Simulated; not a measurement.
# Liquid ZrO2 at 3073 K (114 atoms): cost and accuracy of settings, part 2 of 2

One fixed geometry of liquid ZrO2 at 3073 K (114 atoms) is solved on a ladder of settings. A setting counts as converged where the r.m.s. difference of forces stays under 1 % of the r.m.s. force.

Kohn-Sham DFT, PBE, PAW (set soft_2), plane waves.

The cell: 76 O and 38 Zr. The network of bonds at the start is that of the classical potential that made the cell. Only the Γ point is sampled in the main run, in a cell whose shortest periodic width is 12 Å.

So far. Step 8 (Dispersion D4): Forces differ from the reference by 18 meV/Å r.m.s., 1.3 % of their size; the pressure by -2.0 GPa. Step 9 (Another setting: scf.occupations.width = 0.025): Forces differ from the reference by 0 meV/Å r.m.s., 0 % of their size. The change had no effect here: energy, forces and cycles are those of the reference.

### 11. What the reference run shows

The comparisons rest on this run, so its electronic structure is set out here.

Neighbours are counted within 3.02 Å (O-Zr).

Length of the force by element and coordination:

| element | coordination | atoms | mean length of the force (eV/Å) | spread | least | most |
| --- | --- | --- | --- | --- | --- | --- |
| O | all | 76 | 1.90 | 0.798 | 0.535 | 4.67 |
| O | 2 | 5 | 1.71 | 0.702 | 0.535 | 2.41 |
| O | 3 | 41 | 1.77 | 0.704 | 0.662 | 3.64 |
| O | 4 | 28 | 2.12 | 0.899 | 1.00 | 4.67 |
| O | 5 | 2 | 1.79 | 0.611 | 1.18 | 2.40 |
| Zr | all | 38 | 2.87 | 1.23 | 0.959 | 6.46 |
| Zr | 5 | 1 | 3.78 | 0 | 3.78 | 3.78 |
| Zr | 6 | 16 | 2.52 | 1.09 | 0.959 | 5.41 |
| Zr | 7 | 14 | 3.19 | 1.36 | 2.04 | 6.46 |
| Zr | 8 | 7 | 2.91 | 1.11 | 1.23 | 4.72 |

Löwdin charges by element and coordination (they lack the spilled electrons, 0.038 e an atom on average):

| element | coordination | atoms | mean charge (e) | spread | least | most |
| --- | --- | --- | --- | --- | --- | --- |
| O | all | 76 | -0.674 | 0.0484 | -0.785 | -0.590 |
| O | 2 | 5 | -0.663 | 0.0429 | -0.722 | -0.594 |
| O | 3 | 41 | -0.67 | 0.0509 | -0.785 | -0.590 |
| O | 4 | 28 | -0.680 | 0.0445 | -0.779 | -0.590 |
| O | 5 | 2 | -0.702 | 0.04 | -0.742 | -0.662 |
| Zr | all | 38 | 1.46 | 0.0583 | 1.36 | 1.55 |
| Zr | 5 | 1 | 1.55 | 0 | 1.55 | 1.55 |
| Zr | 6 | 16 | 1.47 | 0.0527 | 1.38 | 1.54 |
| Zr | 7 | 14 | 1.45 | 0.0638 | 1.36 | 1.55 |
| Zr | 8 | 7 | 1.46 | 0.0455 | 1.41 | 1.54 |

States in the cell by windows of 1 eV, zero at the Fermi level; the larger projections on atomic orbitals stand beside the total:

| from (eV) | to (eV) | total | O p | Zr d |
| --- | --- | --- | --- | --- |
| -14 | -8 | 0.0 | 0.0 | 0.0 |
| -8 | -7 | 2.7 | 1.9 | 0.6 |
| -7 | -6 | 40.1 | 28.2 | 9.7 |
| -6 | -5 | 83.9 | 60.9 | 19.0 |
| -5 | -4 | 96.5 | 74.6 | 17.4 |
| -4 | -3 | 99.2 | 83.2 | 12.0 |
| -3 | -2 | 86.6 | 76.4 | 7.4 |
| -2 | -1 | 43.8 | 39.5 | 3.1 |
| -1 | 0 | 3.3 | 3.0 | 0.2 |
| 0 | 1 | 9.5 | 1.2 | 7.6 |
| 1 | 2 | 52.9 | 6.5 | 42.9 |
| 2 | 3 | 87.4 | 11.5 | 68.6 |

The curve was stored every 0.10 eV, coarse against its broadening of 0.08 eV, so these counts are rough.

Between -26 and -14 eV lie 152 more states.

The stored curve holds about 608 of the 912 electrons; the rest, give or take the few that broadening carries across the Fermi level, lie in deeper levels below its range.

The levels nearest the highest filled one (over half full), pooled over k-points and spins:

| level less the highest filled one (eV) | occupation |
| --- | --- |
| -0.519 | 2 |
| -0.501 | 2 |
| -0.417 | 2 |
| -0.324 | 2 |
| -0.237 | 2 |
| 0 | 2 |
| 1.49 | 0 |
| 1.57 | 0 |
| 1.61 | 0 |
| 1.70 | 0 |
| 1.73 | 0 |
| 1.80 | 0 |

Electrostatic potential energy in the ac plane at fractional y = 0.281, with atoms of O and Zr within 0.2 Å of it. With pseudopotentials it is smooth inside the atoms' cores, unlike the true potential.

Values in eV, 13 rows by 16 columns, each cell a mean:
```
 11  12  -2  10  15  14   9 -11 -20   0  10   9   6   5 -29 -11
  5  12  15  15  15  13   6 -26 -36  -5   9 -15  -2   9   3  -3
  1   7  14  14  14  13  10   4   1   8  12   3   9  11   4  -5
  8  10  13  14  12   6  -6   0  10  13  13  11  12   3 -19   5
 -2   1  10  13  10 -13 -40 -31  -2 -21   3   9  10   5 -11   5
 -3   0  10  13  11  -2 -23 -12   3 -14   5  11  10  12  10   6
-17   5  11  13  12  11  10  10  10   9   7   8 -22  -1   9   3
-19   3   8  10 -24  -9  14   3 -29   0   9  11   4   3  -3  -2
  8   4   2   9  -2   3   5   2  -6  10  13  14  12   0 -14   0
  4   9   8  12  13   3 -31 -31   3  12  14  15  14  10   5 -11
 -2  13  13  14  13   6 -16 -17   6  12  14  14  14  14   9 -23
  8  11  13  14  14  12  -7   4  13  13  13  13  13  13  13  10
  8   5 -25   1  14  11 -20  -2  10  11  12  11   9  10  -1   4
```
Columns run along a (11.8 Å; values clipped at the 3rd and 97th percentile), rows up along c (11.8 Å). Atoms in or near the plane, at fractional coordinates: O at (0.15, 0.01), O at (0.97, 0.21), O at (0.29, 0.40), O at (0.52, 0.40), O at (0.59, 0.61), O at (0.91, 0.97), O at (0.02, 0.45), Zr at (0.41, 0.63).

Valence density in the ac plane at fractional y = 0.281, with atoms of O and Zr within 0.2 Å of it. It is the smooth field of the valence electrons, not physical close to the nuclei.

Values in e/Å³, 13 rows by 16 columns, each cell a mean:
```
0.2 0.4 1.7 0.6 0.0 0.1 0.2 1.1 1.5 0.2 0.1 0.2 0.2 0.6 4.4 2.2
0.3 0.2 0.1 0.0 0.0 0.0 0.2 1.9 2.9 0.5 0.4 2.5 1.2 0.2 0.5 0.6
0.8 0.8 0.1 0.0 0.0 0.1 0.2 0.4 0.3 0.1 0.2 1.0 0.5 0.1 0.3 0.6
0.3 0.3 0.1 0.0 0.0 0.1 0.7 0.4 0.1 0.2 0.1 0.1 0.1 1.1 3.2 0.7
0.4 0.3 0.1 0.2 0.1 1.0 3.5 2.4 1.1 3.7 0.9 0.1 0.1 0.8 2.3 0.6
0.5 0.3 0.1 0.1 0.1 0.4 1.8 1.0 0.8 2.8 0.7 0.1 0.3 0.2 0.1 0.2
2.8 0.7 0.1 0.1 0.3 0.2 0.1 0.1 0.4 0.2 0.1 0.5 3.2 1.2 0.2 0.8
3.1 0.7 0.1 0.4 3.8 2.2 0.2 1.0 4.7 1.2 0.1 0.2 0.9 0.6 0.5 1.0
0.2 0.2 0.2 0.3 1.5 1.0 0.3 0.6 1.7 0.4 0.1 0.1 0.1 0.3 0.9 0.4
0.9 0.1 0.1 0.1 0.1 0.3 2.4 2.4 0.3 0.0 0.0 0.1 0.1 0.1 0.5 2.3
1.5 0.1 0.0 0.1 0.1 0.2 1.4 1.3 0.1 0.0 0.0 0.0 0.0 0.0 0.6 4.0
0.2 0.1 0.3 0.1 0.1 0.3 1.9 0.9 0.1 0.0 0.0 0.0 0.0 0.0 0.1 0.2
0.2 0.8 4.2 1.3 0.1 0.5 3.4 1.5 0.1 0.0 0.0 0.0 0.0 0.2 1.3 0.7
```
Columns run along a (11.8 Å), rows up along c (11.8 Å). Atoms in or near the plane, at fractional coordinates: O at (0.15, 0.01), O at (0.97, 0.21), O at (0.29, 0.40), O at (0.52, 0.40), O at (0.59, 0.61), O at (0.91, 0.97), O at (0.02, 0.45), Zr at (0.41, 0.63).

Mean Löwdin charges: O -0.67, Zr +1.46 e (they miss 0.47 % of the electrons, so they add up to more than the cell's charge). The largest share in the top eV of filled states is O p (91 % of the projected weight), and in the lowest eV of empty states Zr d (82 % of the projected weight).

### 12. Distances and neighbours

These statistics describe the geometry on which the runs were made.

Density 4.70 g/cm³, 14.51 Å³ an atom.

g(r), total and by pair (bins of 0.1 Å):

| r (Å) | total | O-O | O-Zr | Zr-Zr |
| --- | --- | --- | --- | --- |
| 1.75 | 0.00 | 0.00 | 0.00 | 0.00 |
| 1.85 | 0.12 | 0.00 | 0.26 | 0.00 |
| 1.95 | 0.79 | 0.00 | 1.78 | 0.00 |
| 2.05 | 2.31 | 0.00 | 5.21 | 0.00 |
| 2.15 | 2.02 | 0.00 | 4.56 | 0.00 |
| 2.25 | 2.25 | 0.18 | 4.88 | 0.00 |
| 2.35 | 0.98 | 0.57 | 1.65 | 0.00 |
| 2.45 | 1.02 | 0.98 | 1.30 | 0.00 |
| 2.55 | 1.15 | 1.60 | 0.98 | 0.00 |
| 2.65 | 1.04 | 1.49 | 0.85 | 0.00 |
| 2.75 | 1.15 | 2.17 | 0.42 | 0.00 |
| 2.85 | 1.18 | 1.97 | 0.68 | 0.00 |
| 2.95 | 0.96 | 1.78 | 0.32 | 0.21 |
| 3.05 | 0.76 | 1.41 | 0.20 | 0.39 |
| 3.15 | 0.85 | 1.42 | 0.32 | 0.73 |
| 3.25 | 0.96 | 1.34 | 0.35 | 1.90 |
| 3.35 | 1.12 | 1.71 | 0.24 | 2.26 |
| 3.45 | 0.65 | 0.54 | 0.34 | 2.30 |
| 3.55 | 0.80 | 0.80 | 0.54 | 1.89 |
| 3.65 | 0.96 | 0.96 | 0.51 | 2.74 |
| 3.75 | 0.94 | 1.04 | 0.59 | 1.95 |
| 3.85 | 0.90 | 0.92 | 0.71 | 1.59 |
| 3.95 | 0.76 | 0.67 | 0.70 | 1.39 |
| 4.05 | 1.11 | 1.08 | 0.97 | 1.78 |
| 4.15 | 1.24 | 1.06 | 1.25 | 1.90 |
| 4.25 | 1.01 | 0.86 | 1.14 | 1.11 |
| 4.35 | 1.11 | 0.72 | 1.52 | 1.06 |
| 4.45 | 1.03 | 0.90 | 1.31 | 0.46 |
| 4.55 | 0.95 | 0.70 | 1.30 | 0.53 |
| 4.65 | 1.05 | 0.89 | 1.31 | 0.67 |
| 4.75 | 1.01 | 0.69 | 1.42 | 0.64 |
| 4.85 | 1.14 | 1.03 | 1.45 | 0.39 |
| 4.95 | 0.89 | 0.76 | 1.14 | 0.37 |
| 5.05 | 0.93 | 0.89 | 1.08 | 0.50 |
| 5.15 | 1.08 | 1.00 | 1.29 | 0.62 |
| 5.25 | 1.08 | 1.04 | 1.22 | 0.66 |
| 5.35 | 0.95 | 1.05 | 0.95 | 0.58 |
| 5.45 | 0.97 | 1.12 | 0.81 | 0.98 |
| 5.55 | 1.02 | 1.04 | 1.11 | 0.59 |
| 5.65 | 0.97 | 1.10 | 0.84 | 0.98 |
| 5.75 | 1.02 | 1.05 | 0.96 | 1.10 |
| 5.85 | 1.08 | 1.25 | 0.91 | 1.06 |

Bonds by pair of elements; cutoffs follow the first minimum of g(r), held within bounds set by covalent radii, and pairs that aren't listed don't count as bonded:

| pair A-B | cutoff (Å) | bonds | mean length (Å) | spread (Å) | shortest (Å) | B about A | A about B |
| --- | --- | --- | --- | --- | --- | --- | --- |
| O-Zr | 3.02 | 255 | 2.29 | 0.259 | 1.87 | 3.35 | 6.71 |

How many atoms have how many bonded neighbours:

| element | mean | 2 | 3 | 4 | 5 | 6 | 7 | 8 |
| --- | --- | --- | --- | --- | --- | --- | --- | --- |
| O | 3.35 | 5 | 41 | 28 | 2 | 0 | 0 | 0 |
| Zr | 6.71 | 0 | 0 | 0 | 1 | 16 | 14 | 7 |

For some of the pairs, g(r) has its first main peak near 2.1 Å (O-Zr). By these cutoffs 54 % of O atoms have 3 and 42 % of Zr atoms have 6 bonded neighbours.

A closer look about O22, which has 5 bonded neighbours where the commonest count for O is 3: 12 atoms, nearest first, numbered in the order of the input, with positions taken from that point.

| atom | x | y | z | distance (Å) | bonds | Löwdin charge (e) | Fx | Fy | Fz (eV/Å) |
| --- | --- | --- | --- | --- | --- | --- | --- | --- | --- |
| O22 | 0.00 | 0.00 | 0.00 | 0.00 | 5 | -0.66 | -1.26 | -1.40 | 1.49 |
| Zr84 | 0.78 | 0.99 | -1.48 | 1.95 | 7 | 1.36 | -0.21 | 2.13 | -6.09 |
| Zr78 | -0.18 | 1.78 | 1.20 | 2.16 | 7 | 1.37 | -2.05 | 1.14 | 0.82 |
| Zr109 | 1.95 | -0.94 | 0.72 | 2.29 | 8 | 1.42 | -0.65 | -0.58 | 2.76 |
| O18 | 1.66 | -1.13 | -1.33 | 2.40 | 4 | -0.69 | 0.77 | -1.48 | -1.65 |
| O2 | 1.39 | 0.72 | 1.92 | 2.48 | 3 | -0.60 | 0.04 | -0.27 | 1.02 |
| O74 | -2.13 | 1.00 | 1.23 | 2.66 | 3 | -0.65 | -0.78 | -0.17 | -0.73 |
| O39 | 2.55 | 1.14 | -0.36 | 2.82 | 4 | -0.66 | 0.98 | 0.17 | 0.30 |
| Zr87 | -0.43 | -2.42 | -1.39 | 2.82 | 8 | 1.48 | 0.93 | 0.34 | -0.72 |
| O34 | -1.86 | 1.33 | -1.91 | 2.98 | 3 | -0.67 | -1.78 | -0.70 | -1.33 |
| Zr81 | -2.69 | -0.93 | 0.90 | 2.99 | 7 | 1.44 | -0.62 | 2.81 | -0.11 |
| O46 | -0.19 | 2.82 | -1.15 | 3.05 | 4 | -0.68 | 0.26 | 0.69 | 1.00 |

The column of bonds counts only the pairs O-Zr within 3.02 Å; other neighbours, such as metal atoms beside each other in a compound, aren't counted, and periodic images can show an atom twice.

### 13. Outcome

```
free energy per atom                             : -1774.1405 eV/atom
pressure                                         : -9.597 GPa
r.m.s. force component                           : 1.424 eV/Å
gap (highest filled to lowest empty level) : 1.492 eV
wall time of the 8 DFT runs                      : 4.1 min
```

Tightening the reference moves its forces by 0.096 % with a cutoff of 600 eV and 0.61 % with the k-mesh 2×2×2, within the tolerance. Scf.occupations.width = 0.025 had no effect here: forces stay within 0.002 meV/Å and the energy within 0.002 meV/atom. Among the changes of functional, dispersion, potentials or spin set against this reference, functional LDA moves the forces most, by 154 meV/Å r.m.s. (11 %).

The highest filled and lowest empty levels differ by 1.49 eV (at Γ alone); a semilocal functional tends to put such gaps too low. In a disordered cell it changes from sample to sample and from frame to frame. Counting bonds as in the table, 54 % of O atoms have 3 and 42 % of Zr atoms have 6 bonded neighbours.

**Limits.** The force components of 1.4 eV/Å r.m.s. come partly from thermal motion and partly from the difference between the classical potential and DFT. The stress is far from hydrostatic: its diagonal is -11.2, -10.4, -7.2 GPa, compression counted positive. The classical run held zero pressure, yet DFT finds -9.6 GPa in this frame, which points to a density or bond lengths far off those of this functional.

Calculation beside experiment:

| quantity | measured | this cell | difference | method of the measurement |
| --- | --- | --- | --- | --- |
| nearest Zr–O distance | 2.1 Å | 2.13 Å | +1.4 % | X-ray diffraction, T(r) |

The cell differs from the measured distances by up to 1.4 %. Distances of this cell are positions of the first main peak of g(r), or bond means where the peak is narrow; means over all bonds within a cutoff lie farther out for broad shells. The network comes from the model that made the cell; DFT did not move the atoms, so distances and counts test that model.

Wall times in the study that this comes from, which may hold more runs than are used here (SCF and DOS, ZrO2, 114 atoms), all on 8 threads of Intel Xeon 6975P-C (Granite Rapids), shared host:

| level | k-mesh | cutoff | runs | wall time |
| --- | --- | --- | --- | --- |
| PBE | 1×1×1 | 420 eV | 2 | 11 to 12 s each |
| PBE | 1×1×1 | 930 eV | 1 | 40 s |
| PBE | 2×2×2 | 420 eV | 1 | 2.2 min |
| LDA | 1×1×1 | 420 eV | 1 | 11 s |
| PBE | 1×1×1 | 600 eV | 1 | 18 s |
| PBEsol | 1×1×1 | 420 eV | 1 | 12 s |
| PBE+D4 | 1×1×1 | 420 eV | 1 | 12 s |

[Logs are printed without paths, hosts, clocks, repeated set-up lines and the standing remarks that a program may print on its own settings, such as how far it seeks lower states.]

[Hosts, paths, dates, database ids (printed as entryN), source tags and the programs' standing remarks are cut or masked in the printed files.]
